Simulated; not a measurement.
## Ti2CO2 MXene bilayer (AB) in a perpendicular field

What dipole does a perpendicular field induce in the Ti2CO2 MXene bilayer (AB), and does the gap follow? A positive field points along +c.

Program: an electronic-structure code. Level of theory: plane-wave DFT, PBE-D4, built-in PAW. Results are calculated unless marked as measured.

## 1. Starting point

The cell holds 10 atoms: 4 O, 4 Ti and 2 C. Cell: a = 3.100 Å, b = 3.100 Å, c = 55.386 Å, α = 90.0°, β = 90.0°, γ = 120.0°. Regions: layer 1: Ti2CO2 MXene, 5 atoms (2 O, 2 Ti and 1 C); layer 2: Ti2CO2 MXene, 5 atoms (2 O, 2 Ti and 1 C). Vacuum lies along c.

## 2. Relaxing the slab

The starting cell is a guess, so the in-plane lattice and the atoms are relaxed first, with the slab cut off from its images along the normal.

The input, input.yaml:

```yaml
crystal:
  lattice:
    - [3.10024, 0.0, 0.0]
    - [-1.55012, 2.6848865978, 0.0]
    - [0.0, 0.0, 55.3861204531]
  atoms:
    - { symbol: O, position: [0.3333333333, 0.6666666667, 0.3899894021] }
    - { symbol: Ti, position: [0.6666666667, 0.3333333333, 0.4098185217], spin: 1.0 }
    - { symbol: C, position: [0.0, 0.0, 0.431904779] }
    - { symbol: Ti, position: [0.3333333333, 0.6666666667, 0.4539910363], spin: 1.0 }
    - { symbol: O, position: [0.6666666667, 0.3333333333, 0.4738201559] }
    - { symbol: O, position: [0.6666666667, 0.3333333333, 0.5261798441] }
    - { symbol: Ti, position: [0.0, 0.0, 0.5460089637], spin: 1.0 }
    - { symbol: C, position: [0.3333333333, 0.6666666667, 0.568095221] }
    - { symbol: Ti, position: [0.6666666667, 0.3333333333, 0.5901814783], spin: 1.0 }
    - { symbol: O, position: [0.0, 0.0, 0.6100105979] }
  periodic: [true, true, false]
magnetization:
  spin_polarized: true
kpoints:
  mp_grid: { grid: [12, 12, 1] }
hamiltonian:
  xc: pbe
  dispersion: d4
scf:
  occupations: { method: fermi_dirac, width: 0.05 }
  convergence: { dr2_threshold: 1.0e-09 }
relax:
  f_tol: 0.004
  max_steps: 90
  cell: {}
output:
  write_potential: true
  write_density: true
  volumetric_format: npy
```

Command:

```
dft run input.yaml --threads 8 --pin off --max-ram 12288MiB --backend cpu --events-out ev --progress --plain --runs-dir out
```

Numbers of over 12 decimals in the logs are rounded to 6 here.

What it wrote:

```text
Warning: relax.cell: scf.convergence.dr2_threshold = 1e-9 eV is looser than the 2.03159561578e-10 eV advised for a relaxation that steers and ends on the stress (1e-10 eV for each atom of the cell: 10, times the square of relax.cell.stress_2d_tol = 0.05 N/m over 22.2 Å (the atoms' height at the walk's start and 5 Å past either face), 2.254e-2 GPa, over a crystal's default 0.05). What an SCF threshold leaves in a stress goes as its square root, and in the free energy as the threshold itself, and one threshold admits the most on a small cell: [figures from the program's tests cut] Set scf.convergence.dr2_threshold to 2.03159561578e-10 eV or tighter. [rest of the remark cut]
Engine: dft, aarch64-unknown-linux-gnu
Pseudopotentials: kind: paw
Pseudopotential: O, paw, valence charge 6, recommended cutoff 420 eV (normal), O.paw
Pseudopotential: Ti, paw, valence charge 12, recommended cutoff 420 eV (normal), Ti.paw
Pseudopotential: C, paw, valence charge 4, recommended cutoff 420 eV (normal), C.paw
Functional definition: PBE
  parameter kappa = 0.804
  parameter beta = 0.066725
  exchange = pbe_x(kappa = kappa, mu = beta*pi^2/3)
  correlation = pbe_c(beta = beta)
Crystal: 10 atoms, lattice volume = 461.023 Å³
Basis set: ecut = 420 eV, 8945 PW (Γ), exchange–correlation on 48×48×750 points (8 copies of the dense FFT grid, shifted against one another)
Bands: 52, of which v1, the nominal top of the filled ones, is band 40 counted from 1 (39 counted from 0)
Symmetry: 12 space group operations
Space group: P-3m1 (ITA 164), of the structure as read, at distance tolerance 7.7e-5 Å
Magnetic group: BNS 164.85 (UNI 1315), of the structure as read, at distance tolerance 7.7e-5 Å
k-points: 19 of 144
Non-local potential: O, projectors of the file, l = 0: 2, l = 1: 2, l = 2: 1
Non-local potential: Ti, projectors of the file, l = 0: 3, l = 1: 2, l = 2: 3, l = 3: 1
Non-local potential: C, projectors of the file, l = 0: 2, l = 1: 2, l = 2: 1
PAW form: soft (Blöchl's): semilocal exchange-correlation on the pseudo side does not see the compensation charge
PAW one-centre angular grid: O, 110 points (default); XC on 64 Gauss nodes
PAW one-centre angular grid: Ti, 590 points (default); XC on 64 Gauss nodes
PAW one-centre angular grid: C, 110 points (default); XC on 64 Gauss nodes
Initial density: superposition of atomic densities (neutral atoms: chi_scale 0, normalization atom)
Starting moments: Σ|m| = 4 μB on 4 of 10 sites
Initial wavefunctions: pseudopotential atomic-orbital guess
Functional: x = pbe(κ = 0.804, μ = 0.219515), c = pbe(β = 0.066725)
SCF iter   1: F=—  HF=-12791.568055 eV  |F-HF|=—  |Δ(HF+E_count)|=         —  Δρ=5.99e-2 (↑5.99e-2 ↓4.41e-2)  dr2=5.53e1  dr2_m=1.63e0  M=0.000 μB ∫|m|=0.970 μB  β_m=0.30  ethr=3.10e-3  ⟨swp⟩=10.3  Hψ=10871  notcnv=0
Mixer restart at iter 1: flushing history
preconditioner: auto → Resta (q_TF=auto, 2.038 Å⁻¹)  ε∞=2.5  [insulator: Δε(μ)=1.379 eV  Ē_g=9.832 eV  σ=0.050 eV  W_gap=1.00  n_scr=34 (ndim 8)  ℏωp=12.0 eV  f_vac=0.723  D(μ)=0.00/eV (n_scr^D=0)  ε∞_Penn≈2.5  vacuum switching on, ρ_ref=7.0e-3 e/Å³]
spin=Collinear: Resta preconditioning applied to the charge; magnetization (m = ρ↑ − ρ↓) channel mixes plain (no charge-response kernel on spin).
SCF iter   2: F=—  HF=-12780.080196 eV  |F-HF|=—  |Δ(HF+E_count)|=    1.15e1  Δρ=1.94e-2 (↑1.94e-2 ↓1.59e-2)  dr2=3.10e0  dr2_m=6.98e-1  M=0.001 μB ∫|m|=1.220 μB  β_m=0.33  ethr=3.10e-3  ⟨swp⟩=5.5  Hψ=6061  notcnv=0  defer=252
SCF iter   3: F=—  HF=-12779.947102 eV  |F-HF|=—  |Δ(HF+E_count)|=   1.33e-1  Δρ=1.18e-2 (↑1.12e-2 ↓1.18e-2)  dr2=6.41e-1  dr2_m=3.18e-1  M=0.004 μB ∫|m|=0.982 μB  β_m=0.43  ethr=3.10e-3  ⟨swp⟩=2.8  Hψ=3300  notcnv=0  defer=218
SCF iter   4: F=—  HF=-12780.556629 eV  |F-HF|=—  |Δ(HF+E_count)|=   6.10e-1  Δρ=7.69e-3 (↑6.31e-3 ↓7.69e-3)  dr2=4.07e-1  dr2_m=1.07e-1  M=0.001 μB ∫|m|=0.786 μB  β_m=0.59  ethr=8.02e-4  ⟨swp⟩=3.6  Hψ=3699  notcnv=0  defer=204
SCF iter   5: F=—  HF=-12780.952935 eV  |F-HF|=—  |Δ(HF+E_count)|=   3.96e-1  Δρ=2.35e-3 (↑2.35e-3 ↓1.33e-3)  dr2=2.74e-2  dr2_m=9.96e-3  M=-0.001 μB ∫|m|=0.330 μB  β_m=0.80  ethr=5.08e-4  ⟨swp⟩=3.5  Hψ=4260  notcnv=0  defer=204
SCF iter   6: F=—  HF=-12780.991149 eV  |F-HF|=—  |Δ(HF+E_count)|=         —  Δρ=2.34e-3 (↑2.34e-3 ↓2.33e-3)  dr2=4.10e-1  dr2_m=3.80e-3  M=-0.001 μB ∫|m|=0.153 μB  β_m=0.80  ethr=3.42e-5  ⟨swp⟩=4.5  Hψ=5218  notcnv=0  defer=178
SCF iter   7: F=—  HF=-12781.192449 eV  |F-HF|=—  |Δ(HF+E_count)|=   2.01e-1  Δρ=6.83e-3 (↑6.83e-3 ↓6.66e-3)  dr2=3.87e0  dr2_m=8.92e-4  M=0.000 μB ∫|m|=0.061 μB  β_m=0.49  ethr=3.42e-5  ⟨swp⟩=6.3  Hψ=6007  notcnv=0  defer=156  recentre
SCF iter   8: F=—  HF=-12780.968162 eV  |F-HF|=—  |Δ(HF+E_count)|=   2.24e-1  Δρ=4.52e-4 (↑4.52e-4 ↓3.33e-4)  dr2=1.97e-3  dr2_m=1.18e-4  M=-0.000 μB ∫|m|=0.026 μB  β_m=0.74  ethr=3.42e-5  ⟨swp⟩=5.3  Hψ=5713  notcnv=0  defer=156
SCF iter   9: F=—  HF=-12780.967788 eV  |F-HF|=—  |Δ(HF+E_count)|=   3.74e-4  Δρ=1.60e-4 (↑1.60e-4 ↓1.60e-4)  dr2=7.43e-4  dr2_m=1.29e-5  M=-0.000 μB ∫|m|=0.008 μB  β_m=0.69  ethr=2.47e-6  ⟨swp⟩=3.4  Hψ=4913  notcnv=0  defer=164
SCF iter  10: F=—  HF=-12780.967740 eV  |F-HF|=—  |Δ(HF+E_count)|=   4.83e-5  Δρ=9.52e-5 (↑9.52e-5 ↓6.71e-5)  dr2=1.04e-4  dr2_m=9.53e-6  M=-0.000 μB ∫|m|=0.008 μB  β_m=0.69  ethr=9.29e-7  ⟨swp⟩=3.2  Hψ=3831  notcnv=0  defer=164
SCF iter  11: F=—  HF=-12780.967751 eV  |F-HF|=—  |Δ(HF+E_count)|=   1.18e-5  Δρ=6.82e-5 (↑6.68e-5 ↓6.82e-5)  dr2=8.42e-5  dr2_m=4.43e-6  M=-0.000 μB ∫|m|=0.005 μB  β_m=0.57  ethr=1.31e-7  ⟨swp⟩=3.3  Hψ=4380  notcnv=0  defer=164
SCF iter  12: F=—  HF=-12780.967801 eV  |F-HF|=—  |Δ(HF+E_count)|=   4.98e-5  Δρ=3.38e-5 (↑2.67e-5 ↓3.38e-5)  dr2=1.76e-5  dr2_m=6.85e-7  M=-0.000 μB ∫|m|=0.003 μB  β_m=0.60  ethr=1.05e-7  ⟨swp⟩=2.4  Hψ=2681  notcnv=0  defer=164
SCF iter  13: F=—  HF=-12780.967802 eV  |F-HF|=—  |Δ(HF+E_count)|=   1.32e-6  Δρ=9.28e-6 (↑9.28e-6 ↓5.62e-6)  dr2=9.13e-7  dr2_m=6.03e-8  M=-0.000 μB ∫|m|=0.001 μB  β_m=0.54  ethr=2.21e-8  ⟨swp⟩=3.3  Hψ=3737  notcnv=0  defer=164
SCF iter  14: F=—  HF=-12780.967803 eV  |F-HF|=—  |Δ(HF+E_count)|=   1.61e-7  Δρ=2.89e-6 (↑2.89e-6 ↓2.73e-6)  dr2=1.79e-7  dr2_m=4.84e-9  M=-0.000 μB ∫|m|=0.000 μB  β_m=0.53  ethr=1.14e-9  ⟨swp⟩=3.2  Hψ=4170  notcnv=0  defer=164
SCF iter  15: F=—  HF=-12780.967803 eV  |F-HF|=—  |Δ(HF+E_count)|=   2.40e-8  Δρ=1.07e-6 (↑1.07e-6 ↓9.26e-7)  dr2=4.52e-8  dr2_m=6.12e-10  M=0.000 μB ∫|m|=0.000 μB  β_m=0.64  ethr=2.24e-10  ⟨swp⟩=3.4  Hψ=3653  notcnv=0  defer=164
[...]
eigensolver tolerance schedule: the retry pair's looser diagonalisation over-reported the residual by 30781.96 of it (diagonalisation noise at an unbounded share of the residual, at the tolerance the schedule requests for it); recorded, not acted on — ethr = c·dr2/N_el stays at c = 1.0e-1
preconditioner: auto → Resta (q_TF=auto, 2.057 Å⁻¹)  ε∞=2.9  [insulator: Δε(μ)=0.302 eV  Ē_g=8.876 eV  σ=0.050 eV  W_gap=0.90  n_scr=36 (ndim 8)  ℏωp=12.3 eV  f_vac=0.738  D(μ)=0.14/eV (n_scr^D=4)  ε∞_Penn≈2.9  vacuum switching on, ρ_ref=5.7e-3 e/Å³]
spin=Collinear: Resta preconditioning applied to the charge; magnetization (m = ρ↑ − ρ↓) channel mixes plain (no charge-response kernel on spin).
SCF iter   2: F=—  HF=-12782.700327 eV  |F-HF|=—  |Δ(HF+E_count)|=   4.74e-5  Δρ=1.04e-6 (↑1.01e-6 ↓1.04e-6)  dr2=1.35e-8  dr2_m=1.20e-12  M=-0.000 μB ∫|m|=0.000 μB  β_m=0.30  ethr=1.33e-11  ⟨swp⟩=6.6  Hψ=8560  notcnv=0
SCF iter   3: F=—  HF=-12782.700327 eV  |F-HF|=—  |Δ(HF+E_count)|=   1.55e-9  Δρ=7.86e-7 (↑7.70e-7 ↓7.86e-7)  dr2=3.16e-9  dr2_m=1.19e-12  M=-0.000 μB ∫|m|=0.000 μB  β_m=0.65  ethr=1.33e-11  ⟨swp⟩=2.8  Hψ=2890  notcnv=0
SCF iter   4: F=—  HF=-12782.700327 eV  |F-HF|=—  |Δ(HF+E_count)|=   1.46e-9  Δρ=5.24e-7 (↑5.24e-7 ↓5.12e-7)  dr2=5.79e-9  dr2_m=2.78e-13  M=-0.000 μB ∫|m|=0.000 μB  β_m=0.50  ethr=3.95e-12  ⟨swp⟩=3.5  Hψ=4536  notcnv=0
SCF iter   5: F=—  HF=-12782.700327 eV  |F-HF|=—  |Δ(HF+E_count)|=  2.33e-10  Δρ=2.51e-7 (↑2.51e-7 ↓2.39e-7)  dr2=1.13e-9  dr2_m=1.85e-13  M=-0.000 μB ∫|m|=0.000 μB  β_m=0.61  ethr=3.95e-12  ⟨swp⟩=2.6  Hψ=3190  notcnv=0
SCF iter   6: F=—  HF=-12782.700327 eV  |F-HF|=—  |Δ(HF+E_count)|=  7.22e-10  Δρ=1.15e-7 (↑1.15e-7 ↓1.13e-7)  dr2=7.42e-10  dr2_m=5.80e-14  M=-0.000 μB ∫|m|=0.000 μB  β_m=0.46  ethr=1.42e-12  ⟨swp⟩=3.0  Hψ=3558  notcnv=0
SCF iter   7: F=-12782.700327 eV  HF=-12782.700327 eV  |F-HF|=5.80e-10  |Δ(HF+E_count)|=  3.07e-10  Δρ=2.94e-8 (↑2.92e-8 ↓2.94e-8)  dr2=4.46e-12  dr2_m=3.75e-14  M=-0.000 μB ∫|m|=0.000 μB  ethr=1.00e-12  ⟨swp⟩=11.6  Hψ=13726  notcnv=0
the starting moments were not kept: the SCF closed with an absolute magnetisation of 4.9e-7 μB, where they sum to 4 μB in size (4 sites). That is at most 0.1 of that sum. Measured as dr2_m measures the in/out step, that magnetisation stands 1.9e-14 eV from none, at or under the dr2_threshold of 1.0e-9 eV: it is no larger than a step whose dr2_m would equal this threshold.
SCF 9 converged in 7 iterations: F = -12782.700327 eV  dr2 = 4.46e-12
relax step   9: F+E_penalty+E_count = -12782.70032720 eV  Δ(F+E_penalty+E_count) = +3.157e-4 eV  max|allowed force component| = 1.873e-3 eV/Å  Δτ_max = 0.0000 Å  P = -0.048 N/m  Ω = 435.794 Å³  fix = [c, alpha, beta]  reactions: c -0.000 N/m  stress off target by 4.85e-2 N/m on what of the cell is left free  SCF on the basis re-selected at this cell (its energy is not comparable with the rows above)  (7 SCF iters)
basis re-selected at this cell: Δ(F+E_penalty+E_count) = +3.157e-4 eV, ΔP = -0.006 N/m vs the last step (what re-selecting the basis moved, of the pressure what is left beyond the Pulay correction that the steps carried, after the strain that the cell walked since its last selection, with what the two solves' SCF thresholds leave and, on support functions, any second-order correction that the steps lacked; it is no m [...]
WARN: The output density's exchange-correlation potential varies sharply where the density is thin. Do not read a vacuum level from v_tot or v_xc, or from such a field of the output density. On a cell that repeats whose density bears no net charge and no dipole along the vacuum's axis use v_es (v_loc + v_h of the components); under efield.dipole_correction with no amplitude use v_es + v_field, which holds any externa [...]
SCF converged after 7 iterations
Magnetization: -0.0000 μB (40.0000 up, 40.0000 down)
Absolute magnetization: 0.0000 μB (∫|ρ↑−ρ↓|, with the PAW one-centre terms)
Spin contamination: 0.0000 ħ² per cell (⟨S²⟩ above its minimum at these occupations)
Per-site moments (μB) at R_I (Å): [(-2.7056875331240974e-8, 0.809496), (3.533209274655406e-8, 0.809496), (-6.68207883663711e-8, 0.896468), (3.4221968883131225e-8, 0.809159), (-2.4142429524799267e-8, 0.809159), (-2.414242950946975e-8, 0.809159), (3.422196890749149e-8, 0.809159), (-6.682078836164997e-8, 0.896468), (3.533209293751167e-8, 0.809496), (-2.7056875348831238e-8, 0.809496)]
Free energy (F): -12782.700327 eV
Harris-Foulkes:  -12782.700327 eV  (|F-HF|=5.80e-10)
Internal energy: -12782.698624 eV  (E = F + TS)
E sigma→0 (E₀):  -12782.699476 eV
Entropy (-TS):   -0.001703 eV (-0.170 meV/atom)
Fermi energy:    -5.663018 eV
--- Per-component energies (eV) ---
  E_band       = -2070.654712
  E_kinetic    = 1972.298321
  E_local      = -679870.752152  (includes V_loc(G=0)·N_el)
  E_nonlocal   = 261.241105
  E_hartree    = 338692.537649
  E_xc         = -787.631484
  E_vxc        = -992.217145  (∫ρ·V_xc dr)
  E_paw        = -5012.417865  (= ΣΔE_a)
  E_vpaw       = -826.310282  (= ΣTr[D̂ρ^β])
  E_aug_tail   = 0.010471  (compensation charges beyond the density's cutoff)
  E_ewald      = 331963.909961
  E_disp       = -1.894631  (pairwise vdW)
  E_smearing   = -0.001703  (= −TS)
  E_closure    = -0.000000  (closes the sum)
  Σ components = -12782.700327   (vs F -12782.700327, Δ=0.00e0)
--- Forces (eV/Å), atoms counted from 1 ---
  atom   1  O     -0.00000000     0.00000000     0.00004877
  atom   2  Ti     0.00000000     0.00000000     0.00173282
  atom   3  C      0.00000000    -0.00000000    -0.00024480
  atom   4  Ti     0.00000000    -0.00000000    -0.00187294
  atom   5  O      0.00000000    -0.00000000     0.00079806
  atom   6  O      0.00000000     0.00000000    -0.00079806
  atom   7  Ti     0.00000000     0.00000000     0.00187294
  atom   8  C     -0.00000000     0.00000000     0.00024480
  atom   9  Ti    -0.00000000    -0.00000000    -0.00173282
  atom  10  O      0.00000000    -0.00000000    -0.00004877
  max |Σ_I F_I| component: 3.70e-17 eV/Å
--- 2D stress c σ (N/m, compression-positive) ---
       -0.048458       0.000000      -0.000000
        0.000000      -0.048458      -0.000000
       -0.000000      -0.000000      -0.000000
  P = ½ c Tr σ = -0.0485 N/m
--- Band table (eV; the first three rows and the last of 38) ---
  k-point 0 ↑: bands = [... 36 lower, -5.7997, -5.7997, -5.7896, -5.7896, -5.1401, -5.1401, -5.1395, -5.1395, ... 8 higher]
  k-point 1 ↑: bands = [... 36 lower, -6.5466, -6.5429, -6.2716, -6.2642, -4.9485, -4.9394, -4.6815, -4.6768, ... 8 higher]
  k-point 2 ↑: bands = [... 36 lower, -6.8472, -6.8417, -6.8358, -6.7340, -5.1090, -5.0760, -4.4383, -4.4337, ... 8 higher]
  k-point 18 ↓: bands = [... 36 lower, -8.7741, -8.6505, -8.6505, -8.5075, -4.6229, -4.6229, -4.1990, -4.1990, ... 8 higher]
  the weakly bound empty levels are not read free of the cell's end (no_gap_told)
--- Relaxed structure (7 steps of the walk, 7 accepted, 2 SCFs on fresh bases) ---
  F+E_penalty+E_count = -12782.70032720 eV   max|allowed force component| = 1.873e-3 eV/Å   (the final SCF, on the basis selected at the relaxed cell)
  cell:  # Å, volume = 435.7945 Å³
    - [3.014221, 0.0, 0]
    - [-1.507110, 2.610392, 0]
    - [0, 0, 55.3861204531]
  atoms:
    - { symbol: O, position: [0.333333, 0.666667, 0.392782] }
    - { symbol: Ti, position: [0.666667, 0.333333, 0.409157] }
    - { symbol: C, position: [6.9279082312433646e-18, 1.1102230246493897e-17, 0.432666] }
    - { symbol: Ti, position: [0.333333, 0.666667, 0.456169] }
    - { symbol: O, position: [0.666667, 0.333333, 0.472512] }
    - { symbol: O, position: [0.666667, 0.333333, 0.527488] }
    - { symbol: Ti, position: [3.0410642116176792e-18, 1.1102230246493919e-17, 0.543831] }
    - { symbol: C, position: [0.333333, 0.666667, 0.567334] }
    - { symbol: Ti, position: [0.666667, 0.333333, 0.590843] }
    - { symbol: O, position: [2.228065079906693e-18, 1.1102230246493896e-17, 0.607218] }
```

Elapsed: 3.2 min, on 8 threads of Arm Neoverse N1, shared host; peak memory 1.9 GiB.

Step by step:

```tsv
step	energy less that of the first step (eV)	largest force component (eV/Å)	volume (Å³)
1	0.0000	3.6134	461.02
2	-1.6118	0.8764	436.17
3	-1.6546	0.6773	442.72
4	-1.7461	0.0700	436.37
5	-1.7466	0.0104	436.17
6	-1.7466	0.0027	436.23
7*	-1.7324	0.0026	436.23
8	-1.7328	0.0019	435.79
9*	-1.7325	0.0019	435.79
```

Relaxation steps marked * repeat the geometry before them on a plane-wave basis chosen anew for their cell, so energy and pressure can jump there.

Forces are held to the 12 operations that the run works with; a distortion that breaks them can't arise in this run.

```tsv
cell as run	before	after	change
a (Å)	3.100	3.014	-2.8 %
b (Å)	3.100	3.014	-2.8 %
```

The atoms that moved most (Å, along periodic axes as changes of fractional coordinates times the final cell, across vacuum about the mean position):

```tsv
atom	dx	dy	dz	length
O1	0.000	0.000	0.155	0.155
O10	0.000	0.000	-0.155	0.155
Ti7	0.000	0.000	-0.121	0.121
Ti4	0.000	0.000	0.121	0.121
O5	0.000	0.000	-0.072	0.072
O6	0.000	0.000	0.072	0.072
C8	0.000	0.000	-0.042	0.042
C3	0.000	0.000	0.042	0.042
```

This step gave:

- energy at zero smearing: -12782.6995 eV

The lattice constant a goes from 3.100 to 3.014 Å.

(Part 1 of 3 ends here.)

[Logs are printed without paths, hosts, clocks, repeated set-up lines and the standing remarks that a program may print on its own settings, such as how far it seeks lower states.]

[Hosts, paths, dates, database ids (printed as entryN), source tags and the programs' standing remarks are cut or masked in the printed files.]

[Maps of the electrostatic potential energy from the program leave out the sawtooth potential of an applied field or a dipole correction, so their vacuum need not be flat; planar profiles and work functions include it.]
